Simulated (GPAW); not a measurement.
**1T-PbI2 monolayer in an electric field**

Aim: the dipole that a field along the normal induces in 1T-PbI2 monolayer.

Main program and level: GPAW 26.7.0; GPAW, PAW setups; layer in a repeated cell with vacuum, relaxation of atoms and in-plane cell, in the first sound run; inputs show where later runs differ.

Report form: the programs' logs are mostly left out.

### 1. The structure

The cell holds 3 atoms: 2 I and 1 Pb. Its edges and angles: a = 4.660 Å, b = 4.660 Å, c = 15.789 Å, α = 90.0°, β = 90.0°, γ = 120.0°. Vacuum lies along c.

### 2. Relaxation

Forces are removed first; all later runs use this geometry.

Contents of run.py:

```python
import json
import numpy as np
from ase import Atoms
from ase.filters import FrechetCellFilter
from ase.optimize import BFGS
from gpaw import GPAW, PW

slab = Atoms(
    ['I', 'Pb', 'I'],
    positions=[
        [2.33000, 1.34523, 7.00000],
        [0.00000, 0.00000, 7.89443],
        [-0.00000, 2.69045, 8.78885]],
    cell=[[4.66, 0.0, 0.0], [-2.33, 4.03568, 0.0], [0.0, 0.0, 15.7889]],
    pbc=[True, True, True])

slab.calc = GPAW(mode=PW(600), xc='PBE', kpts={'size': (9, 9, 1), 'gamma': True},
                 occupations={'name': 'fermi-dirac', 'width': 0.05}, nbands='200%',
                 convergence={'density': 1e-05}, maxiter=200,
                 symmetry={'tolerance': 1e-3}, txt='slab.txt')
result = {}
# The in-plane cell is free; stress needs a cell that repeats along all three vectors
path = []
opt = BFGS(FrechetCellFilter(slab, mask=[1, 1, 0, 0, 0, 1]), maxstep=0.2)
opt.attach(lambda: path.append((slab.get_potential_energy(), slab.positions.tolist(), slab.get_forces().tolist())))
result['relaxed'] = bool(opt.run(fmax=0.02, steps=45))
result['path'] = path
result['cell'] = slab.cell.tolist()
print('in-plane lattice', slab.cell.cellpar().round(4)[[0, 1, 5]])
energy = slab.get_potential_energy()
fermi = slab.calc.get_fermi_level()
v = slab.calc.get_electrostatic_potential().mean((0, 1)) - fermi
n = slab.calc.get_pseudo_density().mean((0, 1))
L = slab.cell[2, 2]
z = np.arange(len(v)) * L / len(v)
low, high = slab.positions[:, 2].min(), slab.positions[:, 2].max()
below, above = np.interp([low - 4.8, high + 4.8], z, v)
slopes = [np.interp(x, z, np.gradient(v, z)) for x in (low - 4.8, high + 4.8)]
eps = np.array([[slab.calc.get_eigenvalues(k, s) for k in range(len(slab.calc.get_ibz_k_points()))]
                for s in range(slab.calc.get_number_of_spins())]) - fermi
top, bottom = eps[eps < 0].max(), eps[eps > 0].min()
dipole = slab.get_dipole_moment()[2]
print(f'energy {energy:.4f} eV, Fermi level {fermi:.4f} eV, dipole {dipole:.5f} e A')
print(f'potential 4.8 A off the faces, from the Fermi level: lower {below:.4f} eV, upper {above:.4f} eV')
print(f'slope of the potential there: lower {slopes[0]:.5f}, upper {slopes[1]:.5f} eV/A')
print(f'nearest levels on the mesh: {top:.4f} and {bottom:.4f} eV')
print('magnetic moment', round(slab.get_magnetic_moment(), 3))
result.update(energy=energy, fermi=fermi, dipole=dipole, below=below, above=above, slopes=slopes, edges=[top, bottom],
              z=z.tolist(), v=v.tolist(), n=n.tolist(), positions=slab.positions.tolist(),
              forces=slab.get_forces(apply_constraint=False).tolist(), moments=slab.get_magnetic_moments().tolist())
json.dump(result, open('result.json', 'w'))
```

Command:

```
$ OMP_NUM_THREADS=1 OPENBLAS_NUM_THREADS=1 python run.py
```

It took 15 min on 1 thread of Arm Neoverse V1, shared host; peak memory 0.53 GiB.

This step gave:

| Item | Value |
| --- | --- |
| dipole along the normal | -5.17e-4 e·Å |
| levels nearest the Fermi level on the mesh | -1.105, 1.394 eV from the Fermi level |

Table of electrostatic potential energy of an electron (without an applied field's), less the Fermi level, planar mean by z:

z (Å), electrostatic potential energy of an electron (without an applied field's), less the Fermi level, planar mean (eV) and a bar from the least value:
```
      0.0        5.4 ##############################
      0.5        5.4 ##############################
      1.0        5.4 ##############################
      1.5        5.4 ##############################
      2.0        5.3 ##############################
      2.5        5.3 ##############################
      3.0        5.3 ##############################
      3.5        5.3 ##############################
      4.0        5.2 ##############################
      4.5        4.9 #############################
      5.0        3.4 ##########################
      5.5       -2.3 ###############
      6.0      -10.2 
      6.5       -4.8 ###########
      7.0       -1.0 ##################
      7.5       -6.3 ########
      8.0      -10.2 
      8.5       -3.1 ##############
      9.0       -1.5 #################
      9.5       -8.3 ####
     10.0       -7.8 #####
     10.5        0.9 #####################
     11.0        4.3 ############################
     11.5        5.1 ##############################
     12.0        5.3 ##############################
     12.5        5.3 ##############################
     13.0        5.3 ##############################
     13.5        5.4 ##############################
     14.0        5.4 ##############################
     14.5        5.4 ##############################
     15.0        5.4 ##############################
     15.5        5.4 ##############################
```

Table of pseudo valence density, planar mean by z:

| z (Å) | pseudo valence density, planar mean (e/Å³) |
| --- | --- |
| 0.00 | 0 |
| 0.53 | 0 |
| 1.05 | 0 |
| 1.58 | 4.0e-6 |
| 2.11 | 1.8e-5 |
| 2.63 | 8.7e-5 |
| 3.16 | 4.2e-4 |
| 3.68 | 0.00198 |
| 4.39 | 0.0159 |
| 4.91 | 0.0691 |
| 5.44 | 0.196 |
| 5.96 | 0.107 |
| 6.49 | 0.232 |
| 7.02 | 0.214 |
| 7.54 | 0.436 |
| 8.07 | 0.602 |
| 8.60 | 0.241 |
| 9.12 | 0.233 |
| 9.65 | 0.120 |
| 10.18 | 0.203 |
| 10.70 | 0.107 |
| 11.23 | 0.0264 |
| 11.93 | 0.00334 |
| 12.46 | 7.0e-4 |
| 12.98 | 1.5e-4 |
| 13.51 | 3.1e-5 |
| 14.03 | 6.2e-6 |
| 14.56 | 1.5e-6 |
| 15.09 | 0 |
| 15.61 | 0 |

The relaxation lowered the energy of the cell by 3.88 eV (energies extrapolated to zero smearing; the optimiser's log prints free energies). The largest force left on a free atom is 0.0073 eV/Å.

### 3. The slab's potential

With the geometry fixed, the planar mean of the potential gives the vacuum level on each side.

This step: GPAW, PAW setups; slab in vacuum (GPAW 26.7.0).

The cell differs from the one that the last finished run ended in (c 15.789 → 17.719 Å).

Edit run.py of step 2 so:

```diff
@@ -3,4 +3,2 @@
 from ase import Atoms
-from ase.filters import FrechetCellFilter
-from ase.optimize import BFGS
 from gpaw import GPAW, PW
@@ -10,21 +8,14 @@
     positions=[
-        [2.33000, 1.34523, 7.00000],
-        [0.00000, 0.00000, 7.89443],
-        [-0.00000, 2.69045, 8.78885]],
-    cell=[[4.66, 0.0, 0.0], [-2.33, 4.03568, 0.0], [0.0, 0.0, 15.7889]],
-    pbc=[True, True, True])
+        [2.33320, 1.34708, 7.00000],
+        [0.00000, -0.00000, 8.85939],
+        [-0.00000, 2.69414, 10.71878]],
+    cell=[[4.66639, -0.0, 0.0], [-2.3332, 4.04122, 0.0], [0.0, 0.0, 17.7188]],
+    pbc=[True, True, False])
 
-slab.calc = GPAW(mode=PW(600), xc='PBE', kpts={'size': (9, 9, 1), 'gamma': True},
+slab.calc = GPAW(mode=PW(400), xc='PBE', kpts={'size': (9, 9, 1), 'gamma': True},
                  occupations={'name': 'fermi-dirac', 'width': 0.05}, nbands='200%',
                  convergence={'density': 1e-05}, maxiter=200,
+                 poissonsolver={'dipolelayer': 'xy'},
                  symmetry={'tolerance': 1e-3}, txt='slab.txt')
 result = {}
-# The in-plane cell is free; stress needs a cell that repeats along all three vectors
-path = []
-opt = BFGS(FrechetCellFilter(slab, mask=[1, 1, 0, 0, 0, 1]), maxstep=0.2)
-opt.attach(lambda: path.append((slab.get_potential_energy(), slab.positions.tolist(), slab.get_forces().tolist())))
-result['relaxed'] = bool(opt.run(fmax=0.02, steps=45))
-result['path'] = path
-result['cell'] = slab.cell.tolist()
-print('in-plane lattice', slab.cell.cellpar().round(4)[[0, 1, 5]])
 energy = slab.get_potential_energy()
```

Elapsed: 39 s, on 1 thread; peak memory 0.24 GiB.

This step gave:

| Item | Value |
| --- | --- |
| dipole along the normal | -1.86e-4 e·Å |
| levels nearest the Fermi level on the mesh | -1.536, 0.9638 eV from the Fermi level |
| upper work function | 4.922 eV |
| lower work function | 4.919 eV |
| upper ionisation energy | 6.458 eV |

The electrostatic potential energy of an electron (without an applied field's), less the Fermi level, planar mean by z:

```
z (Å)  electrostatic potential energy of an electron (without an applied field's), less the Fermi level, planar mean (eV)
    0                                                                                                                4.92
    1                                                                                                                4.92
    2                                                                                                                4.92
    3                                                                                                                4.92
    4                                                                                                                4.91
    5                                                                                                                4.80
    6                                                                                                                2.71
    7                                                                                                               -10.7
    8                                                                                                               -1.55
    9                                                                                                               -10.3
   10                                                                                                               -2.17
   11                                                                                                               -7.59
   12                                                                                                                3.94
   13                                                                                                                4.87
   14                                                                                                                4.92
   15                                                                                                                4.92
   16                                                                                                                4.92
   17                                                                                                                4.92
```

Table of pseudo valence density, planar mean by z:

```csv
z (Å),"pseudo valence density, planar mean (e/Å³)"
0.00,0
0.42,0
0.84,0
1.48,0
1.90,0
2.32,2.0e-6
2.74,7.1e-6
3.38,4.4e-5
3.80,1.6e-4
4.22,5.5e-4
4.64,0.00193
5.27,0.0127
5.70,0.0425
6.12,0.123
6.54,0.206
7.17,0.142
7.59,0.236
8.02,0.217
8.44,0.375
9.07,0.570
9.49,0.261
9.91,0.216
10.34,0.218
10.97,0.160
11.39,0.180
11.81,0.0745
12.23,0.0234
12.87,0.00363
13.29,0.00104
13.71,3.0e-4
14.13,8.5e-5
14.77,1.2e-5
15.19,3.6e-6
15.61,1.2e-6
16.03,0
16.66,0
17.09,0
17.51,0
```

The layer is gapped, so the Fermi level lies somewhere inside the gap, set by smearing and numerics, and these work functions are no property of the material; the band edges below the vacuum level are. The potential is flat to 1.1e-4 eV/Å where it is read, so the vacuum is wide enough.

### 4. In a field

A uniform field along the normal polarises the slab; the atoms stay fixed, so this is the electronic response alone.

Edit run.py of step 3 so:

```diff
@@ -4,2 +4,3 @@
 from gpaw import GPAW, PW
+from gpaw.external import ConstantElectricField
 
@@ -18,2 +19,3 @@
                  poissonsolver={'dipolelayer': 'xy'},
+                 external=ConstantElectricField(-0.2, [0, 0, 1]),
                  symmetry={'tolerance': 1e-3}, txt='slab.txt')
```

The job ended after 2.2 min (1 thread; peak memory 0.37 GiB).

Numbers from this step:

| Item | Value |
| --- | --- |
| dipole along the normal | -0.1161 e·Å |
| levels nearest the Fermi level on the mesh | -1.455, 1.043 eV from the Fermi level |
| potential below the slab, the applied field's own ramp left out | 4.446 eV from the Fermi level |
| potential above the slab, the applied field's own ramp left out | 5.560 eV from the Fermi level |

Electrostatic potential energy of an electron (without an applied field's), less the Fermi level, planar mean against z:

```csv
z (Å),"electrostatic potential energy of an electron (without an applied field's), less the Fermi level, planar mean (eV)"
0.0,5.00
0.5,4.45
1.0,4.45
1.5,4.45
2.0,4.45
2.5,4.45
3.0,4.45
3.5,4.44
4.0,4.44
4.5,4.42
5.0,4.34
5.5,3.96
6.0,2.31
6.5,-3.70
7.0,-11.0
7.5,-4.85
8.0,-1.62
8.5,-7.28
9.0,-10.2
9.5,-2.93
10.0,-1.88
10.5,-8.80
11.0,-7.13
11.5,1.41
12.0,4.54
12.5,5.32
13.0,5.50
13.5,5.55
14.0,5.56
14.5,5.56
15.0,5.56
15.5,5.56
16.0,5.56
16.5,5.56
17.0,5.56
17.5,5.34
```

Force by atom:

```
atom  x (eV/Å)  y (eV/Å)  z (eV/Å)    size
  I1    0.0000    0.0000    0.0303  0.0303
 Pb2    0.0000    0.0000   -0.0784  0.0784
  I3    0.0000    0.0000    0.0481  0.0481
```

The dipole is now -0.116 e Å, against -1.9e-4 in the run without a field.

### 5. In a field

Edit run.py of step 4 so:

```diff
@@ -19,3 +19,3 @@
                  poissonsolver={'dipolelayer': 'xy'},
-                 external=ConstantElectricField(-0.2, [0, 0, 1]),
+                 external=ConstantElectricField(-0.1, [0, 0, 1]),
                  symmetry={'tolerance': 1e-3}, txt='slab.txt')
```

The job ended after 1.9 min (1 thread; peak memory 0.37 GiB).

This step gave:

| Item | Value |
| --- | --- |
| dipole along the normal | -0.05805 e·Å |
| levels nearest the Fermi level on the mesh | -1.431, 1.069 eV from the Fermi level |
| potential below the slab, the applied field's own ramp left out | 4.748 eV from the Fermi level |
| potential above the slab, the applied field's own ramp left out | 5.305 eV from the Fermi level |

Electrostatic potential energy of an electron (without an applied field's), less the Fermi level, planar mean against z:

```csv
z (Å),"electrostatic potential energy of an electron (without an applied field's), less the Fermi level, planar mean (eV)"
0,5.03
1,4.75
2,4.75
3,4.75
4,4.74
5,4.64
6,2.58
7,-10.8
8,-1.52
9,-10.2
10,-1.96
11,-7.29
12,4.30
13,5.25
14,5.30
15,5.30
16,5.30
17,5.30
```

The dipole is now -0.0581 e Å, against -1.9e-4 in the run without a field.

### 6. Field on

Edit run.py of step 5 so:

```diff
@@ -19,3 +19,3 @@
                  poissonsolver={'dipolelayer': 'xy'},
-                 external=ConstantElectricField(-0.1, [0, 0, 1]),
+                 external=ConstantElectricField(-0.05, [0, 0, 1]),
                  symmetry={'tolerance': 1e-3}, txt='slab.txt')
```

It took 1.9 min on 1 thread; peak memory 0.37 GiB.

### 7. In a field

Edit run.py of step 6 so:

```diff
@@ -19,3 +19,3 @@
                  poissonsolver={'dipolelayer': 'xy'},
-                 external=ConstantElectricField(-0.05, [0, 0, 1]),
+                 external=ConstantElectricField(0.05, [0, 0, 1]),
                  symmetry={'tolerance': 1e-3}, txt='slab.txt')
```

Wall time 1.9 min (1 thread); peak memory 0.37 GiB.

The electrostatic potential energy of an electron (without an applied field's), less the Fermi level, planar mean by z:

```
z (Å)  electrostatic potential energy of an electron (without an applied field's), less the Fermi level, planar mean (eV)
  0.0                                                                                                                5.03
  0.5                                                                                                                5.17
  1.0                                                                                                                5.17
  1.5                                                                                                                5.17
  2.0                                                                                                                5.17
  2.5                                                                                                                5.17
  3.0                                                                                                                5.17
  3.5                                                                                                                5.17
  4.0                                                                                                                5.17
  4.5                                                                                                                5.14
  5.0                                                                                                                5.05
  5.5                                                                                                                4.65
  6.0                                                                                                                2.95
  6.5                                                                                                               -3.14
  7.0                                                                                                               -10.5
  7.5                                                                                                               -4.51
  8.0                                                                                                               -1.40
  8.5                                                                                                               -7.17
  9.0                                                                                                               -10.2
  9.5                                                                                                               -3.04
 10.0                                                                                                               -2.11
 10.5                                                                                                               -9.14
 11.0                                                                                                               -7.58
 11.5                                                                                                               0.863
 12.0                                                                                                                3.92
 12.5                                                                                                                4.67
 13.0                                                                                                                4.84
 13.5                                                                                                                4.88
 14.0                                                                                                                4.89
 14.5                                                                                                                4.89
 15.0                                                                                                                4.89
 15.5                                                                                                                4.89
 16.0                                                                                                                4.89
 16.5                                                                                                                4.89
 17.0                                                                                                                4.89
 17.5                                                                                                                4.95
```

### 8. Field on

Edit run.py of step 7 so:

```diff
@@ -19,3 +19,3 @@
                  poissonsolver={'dipolelayer': 'xy'},
-                 external=ConstantElectricField(0.05, [0, 0, 1]),
+                 external=ConstantElectricField(0.1, [0, 0, 1]),
                  symmetry={'tolerance': 1e-3}, txt='slab.txt')
```

The job ended after 1.9 min (1 thread; peak memory 0.37 GiB).

The dipole is now 0.0581 e Å, against -1.9e-4 in the run without a field.

[end of part 1 of 2]

[Logs are printed without paths, hosts, clocks, repeated set-up lines and the standing remarks that a program may print on its own settings, such as how far it seeks lower states.]

[Hosts, paths, dates, database ids (printed as entryN), source tags and the programs' standing remarks are cut or masked in the printed files.]
